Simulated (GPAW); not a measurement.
P (honeycomb multilayer), treated twice.

The cell holds 4 atoms: 4 P. Cell: a = 3.220 Å, b = 3.220 Å, c = 16.800 Å, α = 90.0°, β = 90.0°, γ = 120.0°. Vacuum lies along c.

```xyz
4
Lattice="3.2202 0.0000 0.0000 -1.6101 2.7888 0.0000 0.0000 0.0000 16.8000" Properties=species:S:1:pos:R:3
P     0.0000    1.8592    6.4000
P     1.6101    0.9296    5.1579
P     1.6101    0.9296   11.6421
P     0.0000    1.8592   10.4000
```

The structure was relaxed with LDA. The runs that relaxed it are not among those shown.

The first (GPAW, one-shot HSE06 on LDA, PAW, 12×12×1 mesh, static) moved the gap on the mesh from 1.45 eV to 2.36 eV.

What gap does the second give (GPAW, one-shot Hartree-Fock on LDA, PAW, 12×12×1 mesh, static)?

7.09 eV, that is +4.74 eV from the first. Without screening, exchange opens the gap far too much.

Wall times in the study that this comes from, which may hold more runs than are used here (GPAW, P, 4 atoms, k-mesh 12×12×1, cutoff 450 eV), all on 12 MPI ranks of Arm Neoverse V2, shared host:

| run | level | wall time |
| --- | --- | --- |
| SCF | LDA | 3.9 s |
| hybrid levels | HSE06 on LDA | 3 s |
| hybrid levels | Hartree-Fock on LDA | 3.4 s |

Each time is that of one step. Some steps read the files of earlier runs, which need not all be listed here.

[Paths, hosts, dates, memory and timing lines, banners, echoed tables and standing remarks are left out of the program output.]

[Logs are printed without paths, hosts, clocks, repeated set-up lines and the standing remarks that a program may print on its own settings, such as how far it seeks lower states.]

[Runs of the session that timed out or met a known fault of the program may be left out.]

[Hosts, paths, dates, database ids (printed as entryN), source tags and the programs' standing remarks are cut or masked in the printed files.]
